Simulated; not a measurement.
# Simulated STM of Fe(110)-(rectangular two-atom cell)-Tl, longbridge site

Aim: Tersoff-Hamann images and vacuum spectra of Fe(110)-(rectangular two-atom cell)-Tl, longbridge site.

Calculated with an electronic-structure code; plane-wave DFT, PBE-D3(BJ), built-in PAW, in the first sound run; inputs show where later runs differ.

## (1) The structure

The cell holds 9 atoms: 8 Fe and 1 Tl. Cell: a = 4.059 Å, b = 2.870 Å, c = 25.521 Å, α = 90.0°, β = 90.0°, γ = 90.0°. Vacuum lies along c.

## (2) Relaxing the slab

The structure is relaxed first, because levels and dipoles at a surface follow the positions of the outer atoms.

input.yaml

```yaml
crystal:
  lattice:
    - [4.058792924, 0.0, 0.0]
    - [0.0, 2.87, 0.0]
    - [0.0, 0.0, 25.5214158449]
  atoms:
    - { symbol: Fe, position: [0.0, 0.0, 0.3330536226], spin: 2.5 }
    - { symbol: Fe, position: [0.5, 0.5, 0.3330536226], spin: 2.5 }
    - { symbol: Fe, position: [0.0, 0.5, 0.4125710159], spin: 2.5 }
    - { symbol: Fe, position: [0.5, 0.0, 0.4125710159], spin: 2.5 }
    - { symbol: Fe, position: [0.0, 0.0, 0.4920884092], spin: 2.5 }
    - { symbol: Fe, position: [0.5, 0.5, 0.4920884092], spin: 2.5 }
    - { symbol: Fe, position: [0.0, 0.5, 0.5716058025], spin: 2.5 }
    - { symbol: Fe, position: [0.5, 0.0, 0.5716058025], spin: 2.5 }
    - { symbol: Tl, position: [0.0, 0.0, 0.6669463774] }
magnetization:
  spin_polarized: true
kpoints:
  mp_grid: { grid: [7, 10, 1] }
hamiltonian:
  xc: pbe
  dispersion: d3bj
scf:
  occupations: { method: fermi_dirac, width: 0.1 }
  convergence: { dr2_threshold: 1.0e-08 }
efield:
  axis: 3
  dipole_correction: true
  ramp_position: 0.97
  ramp_width: 0.06
relax:
  f_tol: 0.015
  max_steps: 90
  constraints: [{ sites: [0, 1, 2, 3] }]
output:
  write_potential: true
  write_density: true
  volumetric_format: npy
```

Started as:

```bash
dft run input.yaml --threads 4 --pin off --max-ram 12288MiB --backend cpu --events-out ev --progress --plain --runs-dir out
```

Numbers of over 12 decimals in the logs are rounded to 6 here.

The log of the run:

```text
Engine: dft, aarch64-unknown-linux-gnu
Pseudopotentials: kind: paw
Pseudopotential: Fe, paw, valence charge 16, recommended cutoff 420 eV (normal), Fe.paw
Pseudopotential: Tl, paw, valence charge 13, recommended cutoff 420 eV (normal), Tl.paw
Functional definition: PBE
  parameter kappa = 0.804
  parameter beta = 0.066725
  exchange = pbe_x(kappa = kappa, mu = beta*pi^2/3)
  correlation = pbe_c(beta = beta)
Crystal: 9 atoms, lattice volume = 297.292 Å³
Basis set: ecut = 420 eV, 5809 PW (Γ), exchange–correlation on 60×40×360 points (8 copies of the dense FFT grid, shifted against one another)
Bands: 97, of which v1, the nominal top of the filled ones, is band 71 counted from 1 (70 counted from 0)
Symmetry: 4 space group operations
k-points: 24 of 70
Non-local potential: Fe, projectors of the file, l = 0: 3, l = 1: 2, l = 2: 3, l = 3: 1
Non-local potential: Tl, projectors of the file, l = 0: 2, l = 1: 2, l = 2: 2, l = 3: 1
PAW form: soft (Blöchl's): semilocal exchange-correlation on the pseudo side does not see the compensation charge
PAW one-centre angular grid: Fe, 590 points (default); XC on 64 Gauss nodes
PAW one-centre angular grid: Tl, 590 points (default); XC on 64 Gauss nodes
Initial density: superposition of atomic densities (neutral atoms: chi_scale 0, normalization atom)
Starting moments: Σ|m| = 20 μB on 8 of 9 sites
Initial wavefunctions: pseudopotential atomic-orbital guess
Functional: x = pbe(κ = 0.804, μ = 0.219515), c = pbe(β = 0.066725)
SCF iter   1: F=—  HF=-47286.148462 eV  |F-HF|=—  |Δ(HF+E_count)|=         —  Δρ=3.83e-2 (↑1.39e-2 ↓3.83e-2)  dr2=3.88e1  dr2_m=9.20e-1  M=19.215 μB ∫|m|=19.482 μB  β_m=1.00  ethr=3.10e-3  p=-0.000 e·Å  D=-6.14e-7 V/Å  ΔV_dip=0.00 eV  dr2_dipole=5.97e0  V_vac-E_F(+/−)=7.36/7.36 eV  ⟨swp⟩=10.5  Hψ=23681  notcnv=0  defer=123
Mixer restart at iter 1: flushing history
efield: sawtooth ramp at fractional position 0.9700 (set: `efield.ramp_position`, or a place that a band, a saddle search or an elastic batch's reference lends), width 0.0600; the density the first Hamiltonian is built on has a dipole p = -0.000 e·Å; the dipole correction subtracts the counter field D = -6.14e-7 V/Å, which shifts the + side's vacuum level by +0.00 eV against the − side's; the planar-averaged density in the ramp window peaks in size at 1.3e-5 e/Å³
preconditioner: auto → LDOS  [metal: Δε(μ)=0.010 eV  Ē_g=7.440 eV  σ=0.100 eV  W_gap=0.02  n_scr=66 (ndim 8)  ℏωp=18.9 eV  f_vac=0.538  D(μ)=10.04/eV (n_scr^D=68)]
spin=Collinear: LDOS preconditioning applied to the charge; magnetization (m = ρ↑ − ρ↓) channel mixes plain (no charge-response kernel on spin).
SCF iter   2: F=—  HF=-47283.354017 eV  |F-HF|=—  |Δ(HF+E_count)|=    2.79e0  Δρ=1.43e-2 (↑1.43e-2 ↓8.20e-3)  dr2=8.55e0  dr2_m=1.43e-1  M=19.136 μB ∫|m|=19.909 μB  β_m=0.34  ethr=3.10e-3  p=0.014 e·Å  D=8.65e-3 V/Å  ΔV_dip=-0.22 eV  dr2_dipole=1.86e0  V_vac-E_F(+/−)=6.15/6.37 eV  ⟨swp⟩=2.7  Hψ=7973  notcnv=0  defer=348
density mixer auto → msr1: a metal under ldos (density of states about μ 2.42 of a free-electron gas's, 66 screened modes)
SCF iter   3: F=—  HF=-47285.577290 eV  |F-HF|=—  |Δ(HF+E_count)|=    2.22e0  Δρ=6.11e-3 (↑6.11e-3 ↓3.82e-3)  dr2=1.22e0  dr2_m=2.81e-2  M=18.968 μB ∫|m|=19.986 μB  β_m=0.41  ethr=3.10e-3  p=0.031 e·Å  D=1.91e-2 V/Å  ΔV_dip=-0.49 eV  dr2_dipole=3.38e-1  V_vac-E_F(+/−)=5.14/5.62 eV  ⟨swp⟩=2.3  Hψ=6288  notcnv=0  defer=360
SCF iter   4: F=—  HF=-47286.975854 eV  |F-HF|=—  |Δ(HF+E_count)|=    1.40e0  Δρ=4.26e-3 (↑4.26e-3 ↓3.15e-3)  dr2=7.03e-2  dr2_m=2.57e-2  M=19.065 μB ∫|m|=20.184 μB  β_m=0.59  ethr=8.66e-4  p=0.047 e·Å  D=2.84e-2 V/Å  ΔV_dip=-0.72 eV  dr2_dipole=1.60e-4  V_vac-E_F(+/−)=4.40/5.12 eV  ⟨swp⟩=2.8  Hψ=7198  notcnv=0  defer=354
SCF iter   5: F=—  HF=-47287.433441 eV  |F-HF|=—  |Δ(HF+E_count)|=         —  Δρ=6.71e-3 (↑6.71e-3 ↓4.08e-3)  dr2=6.22e-2  dr2_m=7.34e-2  M=19.657 μB ∫|m|=20.740 μB  β_m=0.59  ethr=4.99e-5  p=0.044 e·Å  D=2.69e-2 V/Å  ΔV_dip=-0.69 eV  dr2_dipole=2.03e-2  V_vac-E_F(+/−)=4.24/4.92 eV  ⟨swp⟩=2.3  Hψ=9335  notcnv=0  defer=354
SCF iter   6: F=—  HF=-47287.455860 eV  |F-HF|=—  |Δ(HF+E_count)|=   2.24e-2  Δρ=2.48e-3 (↑2.48e-3 ↓2.19e-3)  dr2=9.70e-3  dr2_m=1.37e-2  M=19.642 μB ∫|m|=20.742 μB  β_m=0.79  ethr=4.41e-5  p=0.038 e·Å  D=2.34e-2 V/Å  ΔV_dip=-0.60 eV  dr2_dipole=4.20e-3  V_vac-E_F(+/−)=4.24/4.84 eV  ⟨swp⟩=2.1  Hψ=6948  notcnv=0  defer=359
SCF iter   7: F=—  HF=-47287.466358 eV  |F-HF|=—  |Δ(HF+E_count)|=   1.05e-2  Δρ=2.35e-3 (↑2.35e-3 ↓8.19e-4)  dr2=2.11e-2  dr2_m=3.56e-3  M=19.732 μB ∫|m|=20.838 μB  β_m=0.61  ethr=6.88e-6  p=0.033 e·Å  D=2.03e-2 V/Å  ΔV_dip=-0.52 eV  dr2_dipole=4.50e-4  V_vac-E_F(+/−)=4.25/4.77 eV  ⟨swp⟩=2.8  Hψ=9325  notcnv=0  defer=360
SCF iter   8: F=—  HF=-47287.461085 eV  |F-HF|=—  |Δ(HF+E_count)|=   5.27e-3  Δρ=3.76e-4 (↑3.76e-4 ↓1.69e-4)  dr2=3.17e-4  dr2_m=1.37e-4  M=19.708 μB ∫|m|=20.818 μB  β_m=0.65  ethr=6.88e-6  p=0.031 e·Å  D=1.88e-2 V/Å  ΔV_dip=-0.48 eV  dr2_dipole=1.25e-6  V_vac-E_F(+/−)=4.26/4.74 eV  ⟨swp⟩=2.5  Hψ=8456  notcnv=0  defer=360
SCF iter   9: F=—  HF=-47287.461046 eV  |F-HF|=—  |Δ(HF+E_count)|=   3.85e-5  Δρ=1.13e-4 (↑7.11e-5 ↓1.13e-4)  dr2=6.06e-5  dr2_m=1.54e-5  M=19.710 μB ∫|m|=20.820 μB  β_m=0.69  ethr=2.25e-7  p=0.031 e·Å  D=1.86e-2 V/Å  ΔV_dip=-0.48 eV  dr2_dipole=1.01e-5  V_vac-E_F(+/−)=4.26/4.74 eV  ⟨swp⟩=3.4  Hψ=8861  notcnv=0  defer=360
SCF iter  10: F=—  HF=-47287.461065 eV  |F-HF|=—  |Δ(HF+E_count)|=   1.92e-5  Δρ=3.58e-5 (↑3.58e-5 ↓3.33e-5)  dr2=8.30e-6  dr2_m=8.22e-7  M=19.712 μB ∫|m|=20.821 μB  β_m=0.81  ethr=4.30e-8  p=0.030 e·Å  D=1.83e-2 V/Å  ΔV_dip=-0.47 eV  dr2_dipole=6.04e-8  V_vac-E_F(+/−)=4.26/4.73 eV  ⟨swp⟩=2.0  Hψ=6227  notcnv=0  defer=360
SCF iter  11: F=—  HF=-47287.461068 eV  |F-HF|=—  |Δ(HF+E_count)|=   2.63e-6  Δρ=3.90e-5 (↑3.90e-5 ↓1.25e-5)  dr2=4.98e-6  dr2_m=8.59e-7  M=19.715 μB ∫|m|=20.824 μB  β_m=0.68  ethr=5.89e-9  p=0.030 e·Å  D=1.82e-2 V/Å  ΔV_dip=-0.46 eV  dr2_dipole=6.83e-7  V_vac-E_F(+/−)=4.26/4.73 eV  ⟨swp⟩=2.8  Hψ=8404  notcnv=0  defer=360
SCF iter  12: F=—  HF=-47287.461067 eV  |F-HF|=—  |Δ(HF+E_count)|=   1.10e-6  Δρ=1.20e-5 (↑1.20e-5 ↓4.28e-6)  dr2=5.20e-7  dr2_m=9.79e-8  M=19.715 μB ∫|m|=20.824 μB  β_m=0.61  ethr=3.53e-9  p=0.030 e·Å  D=1.82e-2 V/Å  ΔV_dip=-0.46 eV  dr2_dipole=1.95e-8  V_vac-E_F(+/−)=4.26/4.73 eV  ⟨swp⟩=2.3  Hψ=7062  notcnv=0  defer=360
[...]
efield: sawtooth ramp at fractional position 0.9700 (set: `efield.ramp_position`, or a place that a band, a saddle search or an elastic batch's reference lends), width 0.0600; the density the first Hamiltonian is built on has a dipole p = 0.030 e·Å; the dipole correction subtracts the counter field D = 1.81e-2 V/Å, which shifts the + side's vacuum level by -0.46 eV against the − side's; the planar-averaged density in the ramp window peaks in size at 2.1e-5 e/Å³
preconditioner: auto → LDOS  [metal: Δε(μ)=0.003 eV  Ē_g=7.321 eV  σ=0.100 eV  W_gap=0.01  n_scr=28 (ndim 8)  ℏωp=18.9 eV  f_vac=0.548  D(μ)=9.13/eV (n_scr^D=62)]
spin=Collinear: LDOS preconditioning applied to the charge; magnetization (m = ρ↑ − ρ↓) channel mixes plain (no charge-response kernel on spin).
SCF iter   2: F=—  HF=-47287.509344 eV  |F-HF|=—  |Δ(HF+E_count)|=   3.87e-5  Δρ=3.04e-5 (↑3.01e-5 ↓3.04e-5)  dr2=1.64e-5  dr2_m=4.04e-7  M=19.324 μB ∫|m|=20.384 μB  β_m=0.34  ethr=3.25e-8  p=0.030 e·Å  D=1.81e-2 V/Å  ΔV_dip=-0.46 eV  dr2_dipole=5.72e-6  V_vac-E_F(+/−)=4.26/4.72 eV  ⟨swp⟩=2.0  Hψ=7850  notcnv=0  defer=347
density mixer auto → msr1: a metal under ldos (density of states about μ 2.32 of a free-electron gas's, 66 screened modes)
SCF iter   3: F=—  HF=-47287.509344 eV  |F-HF|=—  |Δ(HF+E_count)|=   1.35e-7  Δρ=2.47e-5 (↑2.47e-5 ↓1.23e-5)  dr2=4.57e-6  dr2_m=3.57e-7  M=19.324 μB ∫|m|=20.385 μB  β_m=0.60  ethr=1.17e-8  p=0.030 e·Å  D=1.81e-2 V/Å  ΔV_dip=-0.46 eV  dr2_dipole=1.43e-6  V_vac-E_F(+/−)=4.26/4.72 eV  ⟨swp⟩=1.5  Hψ=4872  notcnv=0  defer=347
SCF iter   4: F=—  HF=-47287.509346 eV  |F-HF|=—  |Δ(HF+E_count)|=   1.94e-6  Δρ=1.24e-5 (↑1.24e-5 ↓6.57e-6)  dr2=1.42e-6  dr2_m=1.18e-7  M=19.324 μB ∫|m|=20.385 μB  β_m=0.57  ethr=3.24e-9  p=0.030 e·Å  D=1.81e-2 V/Å  ΔV_dip=-0.46 eV  dr2_dipole=1.67e-7  V_vac-E_F(+/−)=4.26/4.72 eV  ⟨swp⟩=2.0  Hψ=6269  notcnv=0  defer=347
SCF iter   5: F=—  HF=-47287.509346 eV  |F-HF|=—  |Δ(HF+E_count)|=   2.10e-7  Δρ=7.73e-6 (↑7.73e-6 ↓3.65e-6)  dr2=1.20e-7  dr2_m=7.45e-8  M=19.324 μB ∫|m|=20.385 μB  β_m=0.67  ethr=1.01e-9  p=0.030 e·Å  D=1.81e-2 V/Å  ΔV_dip=-0.46 eV  dr2_dipole=2.68e-8  V_vac-E_F(+/−)=4.26/4.72 eV  ⟨swp⟩=2.1  Hψ=7176  notcnv=0  defer=346
SCF iter   6: F=—  HF=-47287.509346 eV  |F-HF|=—  |Δ(HF+E_count)|=   6.62e-8  Δρ=2.95e-6 (↑2.95e-6 ↓2.06e-6)  dr2=7.27e-8  dr2_m=7.70e-9  M=19.324 μB ∫|m|=20.385 μB  β_m=0.57  ethr=8.53e-11  p=0.030 e·Å  D=1.81e-2 V/Å  ΔV_dip=-0.46 eV  dr2_dipole=2.84e-10  V_vac-E_F(+/−)=4.26/4.72 eV  ⟨swp⟩=3.3  Hψ=9647  notcnv=0  defer=346
SCF iter   7: F=—  HF=-47287.509346 eV  |F-HF|=—  |Δ(HF+E_count)|=   4.07e-9  Δρ=9.52e-7 (↑8.35e-7 ↓9.52e-7)  dr2=7.34e-9  dr2_m=9.73e-10  M=19.324 μB ∫|m|=20.385 μB  β_m=0.57  ethr=5.16e-11  p=0.030 e·Å  D=1.81e-2 V/Å  ΔV_dip=-0.46 eV  dr2_dipole=1.17e-9  V_vac-E_F(+/−)=4.26/4.72 eV  ⟨swp⟩=2.0  Hψ=6249  notcnv=0  defer=346
SCF iter   8: F=-47287.509346 eV  HF=-47287.509346 eV  |F-HF|=4.53e-9  |Δ(HF+E_count)|=   6.95e-9  Δρ=8.83e-7 (↑5.64e-7 ↓8.83e-7)  dr2=7.85e-9  dr2_m=3.55e-10  M=19.324 μB ∫|m|=20.385 μB  ethr=5.21e-12  p=0.030 e·Å  D=1.81e-2 V/Å  ΔV_dip=-0.46 eV  dr2_dipole=1.19e-10  V_vac-E_F(+/−)=4.26/4.72 eV  ⟨swp⟩=6.9  Hψ=26399  notcnv=0
SCF 4 converged in 8 iterations: F = -47287.509346 eV  dr2 = 7.85e-9
relax step   4: F+E_penalty+E_count = -47287.50934643 eV  Δ(F+E_penalty+E_count) = -2.304e-5 eV  max|allowed force component| = 2.649e-3 eV/Å  Δτ_max = 0.0024 Å  (8 SCF iters, accepted)
NSCF: frozen V_eff on 24 k-points
the band table was solved once a step of the walk had ended and its energy, with any forces and stress, was formed, with the checks that follow a solve (25520 applications of the Hamiltonian). They found nothing against the state; the energy, forces and stress were not computed again (output.eigenvalues in the input reference)
WARN: The output density's exchange-correlation potential varies sharply where the density is thin. Do not read a vacuum level from v_tot or v_xc, or from such a field of the output density. On a cell that repeats whose density bears no net charge and no dipole along the vacuum's axis use v_es (v_loc + v_h of the components); under efield.dipole_correction with no amplitude use v_es + v_field, which holds any externa [...]
SCF converged after 8 iterations
Magnetization: 19.3239 μB (80.1620 up, 60.8380 down)
Absolute magnetization: 20.3869 μB (∫|ρ↑−ρ↓|, with the PAW one-centre terms)
Spin contamination: 0.4487 ħ² per cell (⟨S²⟩ above its minimum at these occupations)
Per-site moments (μB) at R_I (Å): [(2.653985, 1.025266), (2.653810, 1.025266), (2.359214, 1.004911), (2.385656, 1.011915), (2.260194, 0.990341), (2.350546, 1.007464), (2.328379, 0.990341), (2.519327, 1.007464), (-0.023940, 1.177167)]
Free energy (F): -47287.509346 eV
Harris-Foulkes:  -47287.509346 eV  (|F-HF|=4.53e-9)
Internal energy: -47287.202001 eV  (E = F + TS)
E sigma→0 (E₀):  -47287.355673 eV
Entropy (-TS):   -0.307346 eV (-34.150 meV/atom)
Fermi energy:    4.069403 eV
Dipole field:    D = 0.018122 V/Å  (p = 0.029773 e·Å, saw-weighted, corrected)
Work function:   Φ+ = 4.2588 eV   Φ− = 4.7213 eV
Levels:          The Fermi level and band energies are counted from a zero that moves with the ramp; work functions are not
--- Per-component energies (eV) ---
  E_band       = -3607.820020
  E_kinetic    = 3128.424099
  E_local      = -290006.800202  (includes V_loc(G=0)·N_el)
  E_nonlocal   = 2081.354608
  E_hartree    = 142608.004650
  E_xc         = -1166.286892
  E_vxc        = -1346.365823  (∫ρ·V_xc dr)
  E_paw        = -21105.965344  (= ΣΔE_a)
  E_vpaw       = -2682.397133  (= ΣTr[D̂ρ^β])
  E_aug_tail   = 0.006629  (compensation charges beyond the density's cutoff)
  E_efield     = 0.000270  (sawtooth field / dipole correction)
  E_vefield    = 1.953936  (∫n·V_field dr)
  E_ewald      = 117176.517529
  E_disp       = -2.457348  (pairwise vdW)
  E_smearing   = -0.307346  (= −TS)
  E_closure    = -0.000000  (closes the sum)
  Σ components = -47287.509346   (vs F -47287.509346, Δ=0.00e0)
--- Forces (eV/Å), atoms counted from 1 ---
  atom   1  Fe     0.00000000     0.00000000     0.37971740
  atom   2  Fe     0.00000000     0.00000000     0.37348909
  atom   3  Fe     0.00000000     0.00000000    -0.41193123
  atom   4  Fe     0.00000000     0.00000000    -0.34315329
  atom   5  Fe     0.00000000     0.00000000     0.00162732
  atom   6  Fe     0.00000000     0.00000000    -0.00044801
  atom   7  Fe     0.00000000     0.00000000    -0.00221238
  atom   8  Fe     0.00000000     0.00000000     0.00264919
  atom   9  Tl     0.00000000     0.00000000     0.00024444
  max |Σ_I F_I| component: 1.75e-5 eV/Å
--- Band table (eV; the first three rows and the last of 48) ---
  k-point 0 ↑: bands = [... 67 lower, 2.9002, 2.9085, 2.9412, 3.0029, 3.0049, 3.0878, 3.2463, 3.2932, ... 22 higher]
  k-point 1 ↑: bands = [... 67 lower, 2.8872, 2.8972, 2.9276, 2.9965, 3.0004, 3.0544, 3.0940, 3.4299, ... 22 higher]
  k-point 2 ↑: bands = [... 67 lower, 2.8850, 2.9098, 2.9355, 2.9790, 3.0197, 3.0332, 3.1090, 3.1107, ... 22 higher]
  k-point 23 ↓: bands = [... 67 lower, 5.6092, 5.6378, 5.6597, 5.7221, 5.7255, 5.9919, 6.0367, 6.0605, ... 22 higher]
--- Relaxed structure (4 steps of the walk, 4 accepted, 0 SCFs on fresh bases) ---
  F+E_penalty+E_count = -47287.50934643 eV   max|allowed force component| = 2.649e-3 eV/Å
  atoms:
    - { symbol: Fe, position: [0.0, 0.0, 0.333054] }
    - { symbol: Fe, position: [0.5, 0.5, 0.333054] }
    - { symbol: Fe, position: [0.0, 0.5, 0.412571] }
    - { symbol: Fe, position: [0.5, 0.0, 0.412571] }
    - { symbol: Fe, position: [0.0, 0.0, 0.489708] }
    - { symbol: Fe, position: [0.5, 0.5, 0.490530] }
    - { symbol: Fe, position: [0.0, 0.5, 0.565126] }
    - { symbol: Fe, position: [0.5, 0.0, 0.567967] }
    - { symbol: Tl, position: [0.0, 0.0, 0.661778] }
```

It took 3.8 min on 4 threads of Arm Neoverse V1, shared host; peak memory 1.6 GiB; 15 min of CPU time.

Relaxation path:

| step | energy less that of the first step (eV) | largest force component (eV/Å) |
| --- | --- | --- |
| 1 | 0.0000 | 0.5949 |
| 2 | -0.0331 | 0.3228 |
| 3 | -0.0483 | 0.0151 |
| 4 | -0.0483 | 0.0026 |

The run keeps the 4 symmetry operations that it works with, so distortions that break them were not tested.

The atoms that moved most (Å):

| atom | dx | dy | dz | length |
| --- | --- | --- | --- | --- |
| Fe7 | 0.000 | 0.000 | -0.165 | 0.165 |
| Tl9 | 0.000 | 0.000 | -0.132 | 0.132 |
| Fe8 | 0.000 | 0.000 | -0.093 | 0.093 |
| Fe5 | 0.000 | 0.000 | -0.061 | 0.061 |
| Fe6 | 0.000 | 0.000 | -0.040 | 0.040 |

Numbers from this step:

```yaml
energy_at_zero_smearing: -47287.3557 eV
total_moment: 19.32 μB
work_function_upper_face: 4.259 eV
work_function_lower_face: 4.721 eV
dipole_along_the_normal: 0.02977 e·Å
step_between_the_vacuum_levels: -0.4625 eV
```

Site moment by atom:

| atom | site moment (μB) |
| --- | --- |
| Fe1 | 2.65 |
| Fe2 | 2.65 |
| Fe3 | 2.36 |
| Fe4 | 2.39 |
| Fe5 | 2.26 |
| Fe6 | 2.35 |
| Fe7 | 2.33 |
| Fe8 | 2.52 |
| Tl9 | -0.02 |

The relaxation took 4 steps and lowered the energy by 0.048 eV; the largest force on the free atoms ends at 0.0026 eV/Å.

The work function of the upper face is 4.26 eV.

(Part 1 of 4 ends here.)

[Logs are printed without paths, hosts, clocks, repeated set-up lines and the standing remarks that a program may print on its own settings, such as how far it seeks lower states.]

[Hosts, paths, dates, database ids (printed as entryN), source tags and the programs' standing remarks are cut or masked in the printed files.]
